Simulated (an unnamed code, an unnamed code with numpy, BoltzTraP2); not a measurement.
# BaCaTe2 (invented, alpha-NaFeO2 type): band edges, effective masses and transport, part 2 of 3

How do electrons and holes move in BaCaTe2 (invented, alpha-NaFeO2 type)? Find the band edges, their curvature and the transport coefficients against doping.

unnamed code; DFT PBEsol, scalar-relativistic, plane waves, PAW.

So far, gap on the ground-state mesh (eV): step 2 (a first look on a coarse mesh) 1.60; step 3 (relaxing cell and atoms) 1.28; step 4 (relaxing cell and atoms, k-mesh 9×9×9, smearing width 0.02 eV) 1.31. The relaxed cell has a = 4.677, c = 22.940 Å (conventional setting).

### 5. Tight relaxation

The runs that follow take small differences, which need a base closer to rest than an ordinary relaxation gives.

Contents of input.yaml:

```yaml
crystal:
  lattice:
    - [2.3384747817, 1.3501188816, 7.6466576115]
    - [-2.3384747817, 1.3501188816, 7.6466576115]
    - [0.0, -2.7002382525, 7.6466575251]
  atoms:
    - { symbol: Ca, position: [1.0, 0.0, 0.0] }
    - { symbol: Ba, position: [0.5, 0.5, 0.5] }
    - { symbol: Te, position: [0.2584841842, 0.2584841842, 0.2584841842] }
    - { symbol: Te, position: [0.7415158158, 0.7415158158, 0.7415158158] }
kpoints:
  mp_grid: { grid: [9, 9, 9] }
hamiltonian:
  xc: pbesol
scf:
  occupations: { method: fixed }
output:
  forces: true
  stress: true
  eigenvalues: true
relax:
  adjacent_minimum: "off"
  f_tol: 0.001
  max_steps: 60
  cell: { stress_tol: 0.01 }
```

Launch:

```console
$ dft run input.yaml --threads 2 --pin off --max-ram 5120MiB --backend cpu --events-out ev --progress --plain --runs-dir out
```

Numbers of over 12 decimals in the logs are rounded to 6 here.

The log of the run:

```text
[...]
Crystal: 4 atoms, lattice volume = 144.853 Å³
Basis set: ecut = 420 eV, 2815 PW (Γ), FFT grids on a1−a3, a2−a3, a3, exchange–correlation on 64×64×120 points (8 copies of the dense FFT grid, shifted against one another)
Bands: 32, of which v1, the nominal top of the filled ones, is band 26 counted from 1 (25 counted from 0)
Symmetry: 12 space group operations
[...]
--- Relaxed structure (2 steps of the walk, 2 accepted, 1 SCFs on fresh bases) ---
[...]
cell:  # Å, volume = 144.8670 Å³
    - [2.337987, 1.349837, 7.650583]
    - [-2.337987, 1.349837, 7.650583]
    - [0, -2.699675, 7.650583]
  atoms:
    - { symbol: Ca, position: [1.0, 0.0, 0.0] }
    - { symbol: Ba, position: [0.5, 0.5, 0.5] }
    - { symbol: Te, position: [0.258489, 0.258489, 0.258489] }
    - { symbol: Te, position: [0.741511, 0.741511, 0.741511] }
[key lines of the parts left out:]
SCF converged after 6 iterations
Free energy (F): -21466.190334 eV
Fermi energy:    7.068571 eV
P = ⅓ Tr σ = -0.0010 GPa (-0.010 kbar)
```

It took 34 s on 2 threads of Arm Neoverse V2, shared host; peak memory 0.62 GiB.

Little changed from the start: no atom moved by 0.005 Å and no cell edge by 0.1 %.

Numbers from this step:

```yaml
pressure: -0.001012 GPa
volume_per_atom: 36.22 Å³
gap_on_the_ground_state_mesh: 1.316 eV
direct_gap_on_the_ground_state_mesh: 2.029 eV
```

### 6. Band mesh and path

A mesh of 18×18×18 points at fixed density shows where the extrema lie and feeds the interpolation.

Contents of input.yaml:

```yaml
crystal:
  lattice:
    - [2.3379872099, 1.3498373818, 7.6505834334]
    - [-2.3379872099, 1.3498373818, 7.6505834334]
    - [0.0, -2.6996752532, 7.6505833471]
  atoms:
    - { symbol: Ca, position: [1.0, 0.0, 0.0] }
    - { symbol: Ba, position: [0.5, 0.5, 0.5] }
    - { symbol: Te, position: [0.2584888516, 0.2584888516, 0.2584888516] }
    - { symbol: Te, position: [0.7415111484, 0.7415111484, 0.7415111484] }
kpoints:
  mp_grid: { grid: [9, 9, 9] }
  band_path:
    path:
      - [[0.0, 0.0, 0.0], [0.5, 0.5, 0.5], [0.81258025, 0.18741975, 0.5]]
      - [[0.5, -0.18741975, 0.18741975], [0.5, 0.0, 0.0], [0.0, 0.0, 0.0], [0.34370988, -0.34370988, 0.0]]
      - [[0.65629012, 0.0, 0.34370988], [0.5, 0.0, 0.5], [0.0, 0.0, 0.0]]
    npoints: 8
hamiltonian:
  xc: pbesol
scf:
  occupations: { method: gaussian, width: 0.01 }
  n_extra_bands: 10
output:
  eigenvalues: true
  boltztrap: { nscf_kmesh: [18, 18, 18] }
checkpoint:
  read: start.run
  write: ck
  compress: false
  write_wavefunctions: false
  write_every: 100000
```

The log of the run:

```text
Warning: checkpoint.read: basis.xc_grid differs: saved 2, current 1 (points along each axis for each point of the dense box; where the key is left out runs that use forces, runs that use the stress, dielectric runs by a finite field, finite-displacement phonons, runs of phonons.displacement_patterns under a GGA or a meta-GGA, phonons by method: dfpt, dielectric runs by the response, runs on support functions, runs on [...]
[...]
Crystal: 4 atoms, lattice volume = 144.867 Å³
Basis set: ecut = 420 eV, 2815 PW (Γ), FFT grids on a1−a3, a2−a3, a3
Bands: 36, of which v1, the nominal top of the filled ones, is band 26 counted from 1 (25 counted from 0)
Symmetry: 12 space group operations
[...]
k-points: 85 of 729
[...]
SCF iter   3: F=-21466.190334 eV  HF=-21466.190334 eV  |F-HF|=2.44e-10  |Δ(HF+E_count)|=  2.84e-10  Δρ=5.96e-7  dr2=3.83e-10  ethr=2.15e-12  ⟨swp⟩=1.0  Hψ=8587  notcnv=0
SCF 1 converged in 3 iterations: F = -21466.190334 eV  dr2 = 3.83e-10
[...]
NSCF: frozen V_eff on 59 k-points
[...]
SCF converged after 3 iterations
Free energy (F): -21466.190334 eV
[...]
Internal energy: -21466.190334 eV  (E = F + TS)
E sigma→0 (E₀):  -21466.190334 eV
Fermi energy:    7.726756 eV
[...]
--- Band table (eV; the first three rows and the last of 85) ---
  k-point 0: bands = [... 22 lower, 5.8108, 6.9772, 6.9772, 7.0686, 9.7612, 9.9216, 9.9216, 9.9381, ... 6 higher]
  k-point 1: bands = [... 22 lower, 5.8179, 6.4336, 6.8493, 6.8874, 9.7747, 9.9638, 10.1692, 10.3646, ... 6 higher]
  k-point 2: bands = [... 22 lower, 5.5981, 5.8244, 6.5237, 6.5954, 9.5582, 10.3404, 10.6118, 10.6919, ... 6 higher]
  k-point 84: bands = [... 22 lower, 6.1293, 6.2252, 6.3403, 6.3897, 9.6403, 10.0931, 10.5177, 10.6775, ... 6 higher]
```

Wall time 60 s (2 threads); peak memory 1.4 GiB.

Electronic bands along the path, in eV, zero at the Fermi level of the run; v1 is the highest filled band, c1 the lowest empty one:

| point | v4 | v3 | v2 | v1 | c1 | c2 | c3 | c4 |
| --- | --- | --- | --- | --- | --- | --- | --- | --- |
| Γ | -1.92 | -0.75 | -0.75 | -0.66 | 2.03 | 2.19 | 2.19 | 2.21 |
| halfway | -1.79 | -1.33 | -0.99 | -0.99 | 2.10 | 2.40 | 2.40 | 2.53 |
| T | -1.50 | -1.50 | -1.38 | -1.38 | 2.05 | 2.37 | 2.88 | 2.88 |
| halfway | -1.89 | -1.67 | -1.43 | -1.35 | 1.75 | 1.77 | 3.29 | 3.43 |
| H2 | -2.52 | -2.25 | -1.69 | -1.55 | 2.12 | 2.52 | 3.51 | 3.72 |
| jump to H0 | -2.52 | -2.25 | -1.69 | -1.55 | 2.12 | 2.52 | 3.51 | 3.72 |
| halfway | -2.16 | -2.12 | -1.88 | -1.61 | 2.33 | 2.70 | 3.02 | 3.52 |
| L | -2.31 | -1.95 | -1.59 | -1.45 | 1.68 | 2.08 | 3.67 | 3.91 |
| halfway | -2.20 | -1.90 | -1.29 | -1.19 | 1.78 | 2.65 | 2.92 | 3.10 |
| Γ | -1.92 | -0.75 | -0.75 | -0.66 | 2.03 | 2.19 | 2.19 | 2.21 |
| halfway | -2.23 | -1.94 | -1.58 | -1.44 | 2.46 | 2.62 | 2.84 | 2.96 |
| S0 | -2.48 | -2.25 | -1.77 | -1.55 | 2.14 | 2.85 | 3.07 | 3.92 |
| jump to S2 | -2.48 | -2.25 | -1.77 | -1.55 | 2.14 | 2.85 | 3.07 | 3.92 |
| halfway | -2.21 | -2.08 | -1.72 | -1.39 | 1.14 | 3.06 | 3.29 | 3.87 |
| F | -1.92 | -1.88 | -1.53 | -1.39 | 0.63 | 3.05 | 3.20 | 3.54 |
| halfway | -2.03 | -1.75 | -1.41 | -1.40 | 1.84 | 2.27 | 2.87 | 2.90 |
| Γ | -1.92 | -0.75 | -0.75 | -0.66 | 2.03 | 2.19 | 2.19 | 2.21 |

The path shows an indirect gap of 1.29 eV (valence top at Γ, conduction bottom at F). The least direct gap is 2.02 eV.

### 7. Curvature at the band edges

Central differences along 13 directions give the curvature at each extremum. Two step lengths are used, which the caption names.

input.yaml, the sections that differ from step 6:

```yaml
kpoints:
  mp_grid: { grid: [9, 9, 9] }
output:
  eigenvalues: true
  eigenstates:
    kpoints:
      - [0.0, -0.5, -0.5]
      - [0.002976818, -0.502976818, -0.5]
      - [0.001718666, -0.498281334, -0.503437333]
      - [0.009741025, -0.490258975, -0.490258975]
      - [0.003320209, -0.500889647, -0.502430562]
      - [0.000889647, -0.503320209, -0.497569438]
      - [0.008992873, -0.495216983, -0.493112055]
      - [-0.004783017, -0.508992873, -0.506887945]
      [... 98 more points cut here ...]
# crystal, hamiltonian, scf, checkpoint: as in step 6
```

The log of the run:

```text
[...]
Crystal: 4 atoms, lattice volume = 144.867 Å³
Basis set: ecut = 420 eV, 2815 PW (Γ), FFT grids on a1−a3, a2−a3, a3
Bands: 36, of which v1, the nominal top of the filled ones, is band 26 counted from 1 (25 counted from 0)
Symmetry: 12 space group operations
[...]
k-points: 85 of 729
[...]
SCF iter   3: F=-21466.190334 eV  HF=-21466.190334 eV  |F-HF|=2.44e-10  |Δ(HF+E_count)|=  2.84e-10  Δρ=5.96e-7  dr2=3.83e-10  ethr=2.15e-12  ⟨swp⟩=1.0  Hψ=8587  notcnv=0
SCF 1 converged in 3 iterations: F = -21466.190334 eV  dr2 = 3.83e-10
[...]
SCF converged after 3 iterations
Free energy (F): -21466.190334 eV
[...]
Internal energy: -21466.190334 eV  (E = F + TS)
E sigma→0 (E₀):  -21466.190334 eV
Fermi energy:    7.726756 eV
[...]
--- Band table (eV; the first three rows and the last of 85) ---
  k-point 0: bands = [... 22 lower, 5.8108, 6.9772, 6.9772, 7.0686, 9.7612, 9.9216, 9.9216, 9.9381, ... 6 higher]
  k-point 1: bands = [... 22 lower, 5.8179, 6.4336, 6.8493, 6.8874, 9.7747, 9.9638, 10.1692, 10.3646, ... 6 higher]
  k-point 2: bands = [... 22 lower, 5.5981, 5.8244, 6.5237, 6.5954, 9.5582, 10.3404, 10.6118, 10.6919, ... 6 higher]
  k-point 84: bands = [... 22 lower, 6.1293, 6.2252, 6.3403, 6.3897, 9.6403, 10.0931, 10.5177, 10.6775, ... 6 higher]
```

It took 20 s on 2 threads; peak memory 0.6 GiB.

Numbers from this step:

- gap: 1.285 eV
- least direct gap at the extrema: 2.017 eV

Principal masses from central differences at 0.008 and 0.03 1/Å; none where several bands meet, where no mass tensor could be fitted or where the gap at the point is too small for a parabola. Band extrema:

| band | point | k1 | k2 | k3 | valleys in the zone | degeneracy | E - E_VBM (eV) | direct gap there (eV) | m1 (m_e) | m2 (m_e) | m3 (m_e) | DOS mass of one valley (m_e) | conductivity mass (m_e) | non-parabolicity (1/eV) |
| --- | --- | --- | --- | --- | --- | --- | --- | --- | --- | --- | --- | --- | --- | --- |
| conduction | F | 0 | -0.5 | -0.5 | 3 | 1 | 1.285 | 2.017 | 0.244 | 0.262 | 1.35 | 0.442 | 0.347 | - |
| valence | Γ | 0 | 0 | 0 | 1 | 1 | 0 | 2.693 | 0.18 | 0.509 | 0.509 | 0.36 | 0.316 | - |

Cartesian directions of the cell. Directional masses, by row:

| band | point | branch from the edge | offset from the edge (eV) | m along 100 (m_e) | m along 010 (m_e) | m along 001 (m_e) | m along 110 (m_e) | m along 101 (m_e) | m along 011 (m_e) | m along 111 (m_e) |
| --- | --- | --- | --- | --- | --- | --- | --- | --- | --- | --- |
| conduction | F | 1 | 0 | 0.429 | 0.301 | 0.333 | 0.508 | 0.769 | 0.421 | 1.14 |
| valence | Γ | 1 | 0 | 0.507 | 0.507 | 0.179 | 0.507 | 0.266 | 0.266 | 0.317 |
| valence | Γ | 2 | 0.0914 | 0.734 | 0.739 | 0.579 | 0.737 | 0.679 | 0.519 | 0.832 |
| valence | Γ | 3 | 0.0914 | 0.175 | 0.175 | 0.579 | 0.175 | 0.263 | 0.299 | 0.214 |

Band alignment, in eV, zero at the valence-band maximum:

|  | energy (eV) |
| --- | --- |
| conduction F | 1.28 |
| valence Γ | 0.00 |
| valence Γ | -0.09 |
| valence Γ | -0.09 |

The refined gap is 1.285 eV, 31 meV under the value on the ground-state mesh, which misses an extremum. Spin–orbit coupling is left out, and with these heavy atoms it can move the edges and change the masses.

### 8. Transport from the interpolated bands

The bands are interpolated by star functions and summed on a fine mesh. With rigid bands and one relaxation time τ, the Seebeck coefficient is free of τ and the conductivities scale with it.

This step: DFT PBEsol, scalar-relativistic, plane waves, PAW (unnamed code with numpy post-processing).

This step gave:

```
hole density-of-states mass at 300 K     : 0.481 m_e, all valleys
electron density-of-states mass at 300 K : 0.939 m_e, all valleys; rough where light
gap used                                 : 1.285 eV
```

Rigid bands, constant relaxation time; rows that the mesh does not resolve are left out; y agrees with x. Transport, by row, the first 40 of 48 rows:

| T (K) | doping (cm^-3, + holes) | mu - E_VBM (eV) | S x (uV/K) | S z (uV/K) | sigma/tau x (1/(Ω m s)) | sigma/tau z (1/(Ω m s)) | kappa_e/tau x (W/(m K s)) | kappa_e/tau z (W/(m K s)) | S² sigma/tau x (W/(m K² s)) | S² sigma/tau z (W/(m K² s)) | R_H, B along z (cm³/C) | Lorenz number (1e-8 V²/K²) | conductivity mass (m_e) | minority/majority carriers | mean S with tau ~ 1/DOS (uV/K) |
| --- | --- | --- | --- | --- | --- | --- | --- | --- | --- | --- | --- | --- | --- | --- | --- |
| 300 | -1.00e21 | 1.644 | -28.8 | -28.7 | 6.54e19 | 6.66e19 | 4.69e14 | 4.79e14 | 5.42e10 | 5.49e10 | -0.00549 | 2.39 | 0.428 | 2.00e-30 | -14.5 |
| 300 | -3.00e20 | 1.451 | -62.8 | -61.8 | 2.13e19 | 2.23e19 | 1.47e14 | 1.52e14 | 8.42e10 | 8.50e10 | -0.0183 | 2.29 | 0.391 | 1.20e-26 | -39.1 |
| 300 | -1.00e20 | 1.361 | -116 | -115.9 | 7.44e18 | 7.82e18 | 4.70e13 | 4.90e13 | 1.00e11 | 1.05e11 | -0.0549 | 2.1 | 0.373 | 1.20e-24 | -81.6 |
| 300 | -3.00e19 | 1.304 | -198.7 | -199.4 | 2.29e18 | 2.40e18 | 1.34e13 | 1.39e13 | 9.05e10 | 9.54e10 | -0.183 | 1.94 | 0.363 | 3.50e-23 | -156.7 |
| 300 | -1.00e19 | 1.268 | -286.4 | -287.5 | 7.72e17 | 8.05e17 | 4.34e12 | 4.51e12 | 6.33e10 | 6.65e10 | -0.546 | 1.87 | 0.36 | 4.20e-22 | -241.2 |
| 300 | -3.00e18 | 1.234 | -387.7 | -388.9 | 2.32e17 | 2.42e17 | 1.29e12 | 1.34e12 | 3.49e10 | 3.66e10 | -1.82 | 1.85 | 0.359 | 5.20e-21 | -341.1 |
| 300 | -1.00e18 | 1.205 | -481.6 | -482.8 | 7.75e16 | 8.07e16 | 4.28e11 | 4.45e11 | 1.80e10 | 1.88e10 | -5.45 | 1.84 | 0.359 | 4.80e-20 | -434.6 |
| 300 | -1.00e17 | 1.145 | -679.7 | -681 | 7.75e15 | 8.07e15 | 4.28e10 | 4.44e10 | 3.58e9 | 3.74e9 | -54.5 | 1.84 | 0.358 | 4.90e-18 | -632.5 |
| 300 | 1.00e17 | 0.1144 | 645.1 | 594.2 | 4.46e15 | 7.97e15 | 3.69e10 | 4.93e10 | 1.86e9 | 2.82e9 | 65.6 | 2.43 | 0.5 | 4.90e-18 | 518.4 |
| 300 | 1.00e18 | 0.0541 | 448.7 | 397.6 | 4.46e16 | 7.88e16 | 3.68e11 | 4.91e11 | 8.97e9 | 1.25e10 | 6.57 | 2.44 | 0.503 | 4.70e-20 | 321.9 |
| 300 | 3.00e18 | 0.0242 | 358.4 | 307 | 1.33e17 | 2.31e17 | 1.10e12 | 1.47e12 | 1.71e10 | 2.17e10 | 2.2 | 2.45 | 0.51 | 5.00e-21 | 231.3 |
| 300 | 1.00e19 | -0.0119 | 267.9 | 216.3 | 4.41e17 | 7.12e17 | 3.58e12 | 4.77e12 | 3.16e10 | 3.33e10 | 0.665 | 2.5 | 0.53 | 3.70e-22 | 140.5 |
| 300 | 3.00e19 | -0.0516 | 199.2 | 152.6 | 1.32e18 | 1.82e18 | 1.02e13 | 1.33e13 | 5.23e10 | 4.23e10 | 0.228 | 2.52 | 0.57 | 2.70e-23 | 75.4 |
| 300 | 1.00e20 | -0.1078 | 135.7 | 112.5 | 4.44e18 | 4.72e18 | 3.04e13 | 3.55e13 | 8.17e10 | 5.97e10 | 0.0747 | 2.36 | 0.622 | 9.00e-25 | 45 |
| 300 | 3.00e20 | -0.1811 | 81.2 | 78.8 | 1.29e19 | 1.22e19 | 8.66e13 | 8.54e13 | 8.52e10 | 7.60e10 | 0.0273 | 2.26 | 0.666 | 1.80e-26 | 39 |
| 300 | 1.00e21 | -0.3162 | 40.3 | 42.6 | 3.71e19 | 3.55e19 | 2.62e14 | 2.54e14 | 6.03e10 | 6.45e10 | 0.00817 | 2.37 | 0.771 | 2.90e-29 | 12.6 |
| 600 | -1.00e21 | 1.637 | -57.5 | -57 | 6.46e19 | 6.59e19 | 8.86e14 | 9.04e14 | 2.14e11 | 2.14e11 | -0.0055 | 2.29 | 0.433 | 7.00e-16 | -31 |
| 600 | -3.00e20 | 1.437 | -115.6 | -114 | 2.10e19 | 2.18e19 | 2.63e14 | 2.71e14 | 2.80e11 | 2.83e11 | -0.0183 | 2.08 | 0.398 | 1.10e-13 | -78.8 |
| 600 | -1.00e20 | 1.333 | -189.8 | -188.7 | 7.23e18 | 7.55e18 | 8.47e13 | 8.73e13 | 2.60e11 | 2.69e11 | -0.055 | 1.94 | 0.384 | 2.50e-12 | -145.7 |
| 600 | -3.00e19 | 1.252 | -284.9 | -284.1 | 2.20e18 | 2.30e18 | 2.48e13 | 2.56e13 | 1.79e11 | 1.86e11 | -0.183 | 1.87 | 0.378 | 4.00e-11 | -237.1 |
| 600 | -1.00e19 | 1.19 | -376.9 | -376.3 | 7.37e17 | 7.70e17 | 8.21e12 | 8.46e12 | 1.05e11 | 1.09e11 | -0.549 | 1.85 | 0.377 | 4.00e-10 | -327.9 |
| 600 | -3.00e18 | 1.126 | -479.7 | -479.2 | 2.22e17 | 2.32e17 | 2.46e12 | 2.53e12 | 5.10e10 | 5.32e10 | -1.83 | 1.84 | 0.376 | 4.60e-9 | -430.2 |
| 600 | -1.00e18 | 1.069 | -574.1 | -573.6 | 7.39e16 | 7.72e16 | 8.18e11 | 8.42e11 | 2.44e10 | 2.54e10 | -5.49 | 1.84 | 0.376 | 4.20e-8 | -524.5 |
| 600 | -1.00e17 | 0.9496 | -772.4 | -771.9 | 7.39e15 | 7.72e15 | 8.18e10 | 8.43e10 | 4.41e9 | 4.60e9 | -54.9 | 1.84 | 0.376 | 4.20e-6 | -722.7 |
| 600 | 1.00e17 | 0.3093 | 792.1 | 754.8 | 4.29e15 | 5.16e15 | 5.75e10 | 7.33e10 | 2.69e9 | 2.94e9 | 74.7 | 2.28 | 0.615 | 4.20e-6 | 651.9 |
| 600 | 1.00e18 | 0.19 | 594 | 557 | 4.29e16 | 5.15e16 | 5.73e11 | 7.30e11 | 1.51e10 | 1.60e10 | 7.47 | 2.28 | 0.616 | 4.20e-8 | 454.1 |
| 600 | 3.00e18 | 0.1327 | 500 | 463.5 | 1.29e17 | 1.54e17 | 1.71e12 | 2.18e12 | 3.21e10 | 3.30e10 | 2.49 | 2.27 | 0.617 | 4.60e-9 | 360.8 |
| 600 | 1.00e19 | 0.0686 | 398.5 | 363.9 | 4.28e17 | 5.02e17 | 5.66e12 | 7.13e12 | 6.80e10 | 6.66e10 | 0.752 | 2.26 | 0.622 | 4.00e-10 | 261.8 |
| 600 | 3.00e19 | 0.0068 | 309.2 | 279.7 | 1.28e18 | 1.44e18 | 1.66e13 | 2.04e13 | 1.22e11 | 1.13e11 | 0.254 | 2.23 | 0.634 | 4.00e-11 | 179.4 |
| 600 | 1.00e20 | -0.0699 | 218.2 | 201.1 | 4.22e18 | 4.37e18 | 5.26e13 | 6.07e13 | 2.01e11 | 1.77e11 | 0.0784 | 2.16 | 0.66 | 2.70e-12 | 110 |
| 600 | 3.00e20 | -0.1589 | 143.9 | 140.8 | 1.22e19 | 1.18e19 | 1.51e14 | 1.58e14 | 2.53e11 | 2.33e11 | 0.0272 | 2.12 | 0.701 | 1.60e-13 | 70.5 |
| 600 | 1.00e21 | -0.3018 | 80.6 | 84.9 | 3.54e19 | 3.44e19 | 4.71e14 | 4.72e14 | 2.30e11 | 2.48e11 | 0.0083 | 2.24 | 0.803 | 3.10e-15 | 28.4 |
| 900 | -1.00e21 | 1.626 | -84.8 | -83.5 | 6.35e19 | 6.48e19 | 1.25e15 | 1.26e15 | 4.57e11 | 4.51e11 | -0.0055 | 2.18 | 0.441 | 8.10e-11 | -48.9 |
| 900 | -3.00e20 | 1.413 | -156.4 | -154.6 | 2.05e19 | 2.12e19 | 3.66e14 | 3.74e14 | 5.01e11 | 5.06e11 | -0.0184 | 1.98 | 0.408 | 4.20e-9 | -112.5 |
| 900 | -1.00e20 | 1.289 | -238.8 | -237.1 | 7.01e18 | 7.28e18 | 1.19e14 | 1.22e14 | 4.00e11 | 4.10e11 | -0.0551 | 1.88 | 0.397 | 6.20e-8 | -190.3 |
| 900 | -3.00e19 | 1.181 | -337.7 | -336.2 | 2.13e18 | 2.21e18 | 3.54e13 | 3.62e13 | 2.42e11 | 2.50e11 | -0.184 | 1.84 | 0.392 | 8.30e-7 | -287.1 |
| 900 | -1.00e19 | 1.092 | -430.9 | -429.5 | 7.11e17 | 7.40e17 | 1.17e13 | 1.20e13 | 1.32e11 | 1.36e11 | -0.551 | 1.83 | 0.391 | 7.90e-6 | -379.7 |
| 900 | -3.00e18 | 0.997 | -534 | -532.6 | 2.14e17 | 2.22e17 | 3.55e12 | 3.64e12 | 6.09e10 | 6.30e10 | -1.84 | 1.84 | 0.391 | 8.90e-5 | -482.6 |
| 900 | -1.00e18 | 0.9114 | -627.7 | -626.3 | 7.13e16 | 7.42e16 | 1.28e12 | 1.31e12 | 2.81e10 | 2.91e10 | -5.5 | 1.98 | 0.39 | 8.10e-4 | -576.3 |
| 900 | -1.00e17 | 0.7382 | -749.2 | -747.1 | 7.96e15 | 8.28e15 | 1.07e12 | 1.11e12 | 4.47e9 | 4.62e9 | -46 | 15 | - | 0.07 | -702.6 |

Mean of the diagonal. Table of Seebeck coefficient by p-type doping:

| p-type doping (cm^-3) | 300 K (μV/K) | 600 K (μV/K) | 900 K (μV/K) |
| --- | --- | --- | --- |
| 1.0e17 | 628 | 780 | 640 |
| 1.0e18 | 432 | 582 | 656 |
| 3.0e18 | 341 | 488 | 564 |
| 1.0e19 | 251 | 387 | 462 |
| 3.0e19 | 184 | 299 | 369 |
| 1.0e20 | 128 | 212 | 273 |
| 3.0e20 | 80.4 | 143 | 193 |
| 1.0e21 | 41.1 | 82.1 | 120 |

Table of density of states by energy, zero at the valence-band maximum; read off at these points:

| energy (eV) | density of states (states/eV/cell) |
| --- | --- |
| -1.50 | 4.28 |
| -1.40 | 5.47 |
| -1.30 | 7.98 |
| -1.24 | 11.1 |
| -1.20 | 9.03 |
| -1.10 | 7.00 |
| -1.00 | 8.36 |
| -0.94 | 9.86 |
| -0.90 | 9.50 |
| -0.80 | 7.60 |
| -0.70 | 6.12 |
| -0.60 | 3.33 |
| -0.50 | 2.05 |
| -0.40 | 1.37 |
| -0.30 | 0.937 |
| -0.20 | 0.583 |
| -0.10 | 0.22 |
| 0.00 | 0.006 |
| 0.10 | 0 |
| 0.20 | 0 |
| 0.30 | 0 |
| 0.40 | 0 |
| 0.50 | 0 |
| 0.60 | 0 |
| 0.70 | 0 |
| 0.80 | 0 |
| 0.90 | 0 |
| 1.00 | 0 |
| 1.10 | 0 |
| 1.20 | 0 |
| 1.30 | 0.105 |
| 1.40 | 0.325 |
| 1.50 | 0.48 |
| 1.60 | 0.598 |
| 1.70 | 0.710 |
| 1.80 | 0.858 |
| 1.90 | 0.983 |
| 2.00 | 1.09 |
| 2.10 | 1.21 |
| 2.20 | 1.37 |
| 2.30 | 1.63 |
| 2.40 | 1.75 |
| 2.50 | 1.86 |
| 2.60 | 2.06 |
| 2.70 | 2.30 |

The hot, lightly doped rows show conduction by both carriers. Its onset is set by the gap, which a semilocal level does not get right.

Settings: bands on 18×18×18 points, 3245 star functions (5 a point), sums on 120×120×120; no shift of the gap.

The thermal density-of-states mass of electrons, 0.94 mₑ, agrees with 0.92 mₑ from the curvature and the valley count.

(Continued in part 3 of 3.)

[Launcher and loader lines and one remark on files are left out of these logs.]

[Logs are printed without paths, hosts, clocks, repeated set-up lines and the standing remarks that a program may print on its own settings, such as how far it seeks lower states.]

[Hosts, paths, dates, database ids (printed as entryN), source tags and the programs' standing remarks are cut or masked in the printed files.]
